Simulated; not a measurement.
# 3-layer 2H-WSSe (2H stacking) in a perpendicular field, part 2 of 2

What dipole does a perpendicular field induce in the 3-layer 2H-WSSe (2H stacking), and does the gap follow? A positive field points along +c.

Plane-wave DFT, PBE-D3(BJ), built-in PAW.

So far, gap along the path (eV): step 3 (atoms held, field 0, start network) 0.364; step 8 (field 0.2 V/Å) 0.119; step 9 (field -0.2 V/Å) 0.638; step 10 (field 0.3 V/Å) 0.0611; step 11 (field -0.3 V/Å) 0.761.

### Step 13. Atoms held, field -0.4 V/Å

Contents of input.yaml:

```yaml
crystal:
  lattice:
    - [3.2169687175, 0.0, 0.0]
    - [-1.6084843588, 2.7859766325, 0.0]
    - [0.0, 0.0, 33.7390499218]
  atoms:
    - { symbol: Se, position: [0.3333333333, 0.6666666667, 0.2667532139] }
    - { symbol: W, position: [0.0, 0.0, 0.3177118486] }
    - { symbol: S, position: [0.3333333333, 0.6666666667, 0.3634187258] }
    - { symbol: Se, position: [0.0, 0.0, 0.4517152478] }
    - { symbol: W, position: [0.3333333333, 0.6666666667, 0.5026202428] }
    - { symbol: S, position: [0.0, 0.0, 0.5483085172] }
    - { symbol: Se, position: [0.3333333333, 0.6666666667, 0.6365579489] }
    - { symbol: W, position: [0.0, 0.0, 0.6874902512] }
    - { symbol: S, position: [0.3333333333, 0.6666666667, 0.7332467861] }
kpoints:
  mp_grid: { grid: [18, 18, 1] }
  band_path:
    path: [[0, 0, 0], [0.5, 0, 0], [0.33333333, 0.33333333, 0], [0, 0, 0]]
    npoints: 16
hamiltonian:
  xc: pbe
  dispersion: d3bj
scf:
  occupations: { method: fermi_dirac, width: 0.02585 }
  convergence: { dr2_threshold: 1.0e-10 }
efield:
  axis: 3
  dipole_correction: true
  ramp_position: 0.9333
  ramp_width: 0.1289
  amplitude: -0.4
output:
  write_potential: true
  write_density: true
  volumetric_format: npy
```

Launch:

```bash
$ dft run input.yaml --threads 4 --pin off --max-ram 8192MiB --backend cpu --events-out ev --progress --plain --runs-dir out
```

It took 2.9 min on 4 threads of Intel Xeon at 2.50GHz (Skylake/Cascade Lake), shared host; peak memory 1.2 GiB; 7.8 min of CPU time.

The dipole is -0.420 e·Å, -0.320 e·Å from its value without field, and the gap 0.870 eV.

### Step 14. Response, atoms held

This step: plane-wave DFT, PBE-D3(BJ), built-in PAW; response to a field along the normal, atoms held.

The dipoles give the slope, and the difference of two potentials shows where the field is screened.

Numbers from this step:

```yaml
equivalent_conductor_thickness_p_eps_0ae: 16.21 Å
distance_between_the_outer_atoms: 15.74 Å
```

The dipole of the cell by applied field:

```csv
applied field (V/Å),dipole of the cell (e·Å)
-0.400,-0.420
-0.300,-0.340
-0.200,-0.260
-0.100,-0.180
-0.050,-0.140
0.000,-0.100
0.050,-0.0602
0.100,-0.0198
0.200,0.0633
0.300,0.149
0.400,0.237
```

Local field over the applied field, running mean. From the potentials at -0.05 and 0.05 V/Å; running mean over 2.8 Å. The local field over applied field by z:

| z (Å) | local field over applied field |
| --- | --- |
| 5 | 0.994 |
| 6 | 0.952 |
| 7 | 0.764 |
| 8 | 0.448 |
| 9 | 0.158 |
| 10 | 0.0472 |
| 11 | 0.0431 |
| 12 | 0.110 |
| 13 | 0.224 |
| 14 | 0.243 |
| 15 | 0.148 |
| 16 | 0.0516 |
| 17 | 0.0345 |
| 18 | 0.0853 |
| 19 | 0.203 |
| 20 | 0.248 |
| 21 | 0.179 |
| 22 | 0.0677 |
| 23 | 0.0361 |
| 24 | 0.0796 |
| 25 | 0.266 |
| 26 | 0.582 |
| 27 | 0.866 |
| 28 | 0.979 |
| 29 | 0.998 |

Electrons, planar mean, per unit field. Induced electron density against z:

```
z (Å)  induced electron density (e/Å³ per V/Å)
  4.5                                   7.0e-6
  5.0                                   2.2e-5
  5.5                                   6.6e-5
  6.0                                   1.9e-4
  6.5                                   5.1e-4
  7.0                                  0.00127
  7.5                                  0.00270
  8.0                                  0.00356
  8.5                                  0.00154
  9.0                                   8.5e-4
  9.5                                   4.6e-4
 10.0                                  -8.0e-4
 10.5                                   1.7e-6
 11.0                                   3.3e-4
 11.5                                   1.4e-4
 12.0                                  -6.9e-4
 12.5                                  -8.6e-4
 13.0                                 -0.00201
 13.5                                  -8.3e-4
 14.0                                  0.00140
 14.5                                  0.00179
 15.0                                   8.5e-4
 15.5                                   5.7e-4
 16.0                                  -2.9e-4
 16.5                                  -4.2e-4
 17.0                                   3.1e-4
 17.5                                   2.2e-4
 18.0                                  -3.1e-4
 18.5                                  -7.3e-4
 19.0                                 -0.00155
 19.5                                 -0.00172
 20.0                                   4.0e-4
 20.5                                  0.00201
 21.0                                  0.00115
 21.5                                   7.0e-4
 22.0                                   2.8e-4
 22.5                                  -6.4e-4
 23.0                                  -1.2e-4
 23.5                                   3.0e-4
 24.0                                   2.2e-4
 24.5                                  -9.6e-4
 25.0                                 -0.00106
 25.5                                 -0.00328
 26.0                                 -0.00307
 26.5                                 -0.00151
 27.0                                  -5.9e-4
 27.5                                  -2.2e-4
 28.0                                  -7.5e-5
 28.5                                  -2.5e-5
 29.0                                  -8.1e-6
 29.5                                  -2.6e-6
```

The smaller of the gaps on the path and on the k-mesh, counted as 0 under 0.03 eV. Gap against applied field:

| applied field (V/Å) | gap (eV) |
| --- | --- |
| -0.400 | 0.870 |
| -0.300 | 0.761 |
| -0.200 | 0.638 |
| -0.100 | 0.505 |
| -0.050 | 0.435 |
| 0.000 | 0.364 |
| 0.050 | 0.292 |
| 0.100 | 0.224 |
| 0.200 | 0.119 |
| 0.300 | 0.0611 |
| 0.400 | 0 |

By hand: between -0.05 and 0.05 V/Å the dipole changes by 0.08020 e·Å, a slope of 0.8020 e·Å²/V. A perfect conductor of thickness t has p = ε₀AEt, so t = 180.95 × 0.8020 / 8.962 = 16.19 Å (e/ε₀ = 180.95 V·Å, A in Å²).

The induced dipole is that of a conductor 16.21 Å thick.

### Step 15. Outcome

```
gap without field                          : 0.364 eV
ionisation energy, upper face              : 5.67 eV
electron affinity, upper face              : 5.31 eV
step between the vacuum levels             : 2.03 eV
equivalent conductor thickness, atoms held : 16.2 Å
```

The induced dipole equals that of a perfect conductor 16.21 Å thick, while the outer atoms lie 15.74 Å apart; an out-of-plane ε follows only once a thickness t is chosen, by 1 − 1/ε = 16.21 Å / t. The two faces differ: the vacuum level above lies 2.03 eV higher than the one below. The gap goes from 0.36 eV to 0.87 eV at -0.4 V/Å. With the field reversed the gap is closed at 0.4 V/Å. Semilocal functionals give gaps that are too small, and excitons are not included. Spin-orbit coupling is left out, which matters for the bands of elements this heavy.

[Logs are printed without paths, hosts, clocks, repeated set-up lines and the standing remarks that a program may print on its own settings, such as how far it seeks lower states.]

[Hosts, paths, dates, database ids (printed as entryN), source tags and the programs' standing remarks are cut or masked in the printed files.]

[Maps of the electrostatic potential energy from the program leave out the sawtooth potential of an applied field or a dipole correction, so their vacuum need not be flat; planar profiles and work functions include it.]
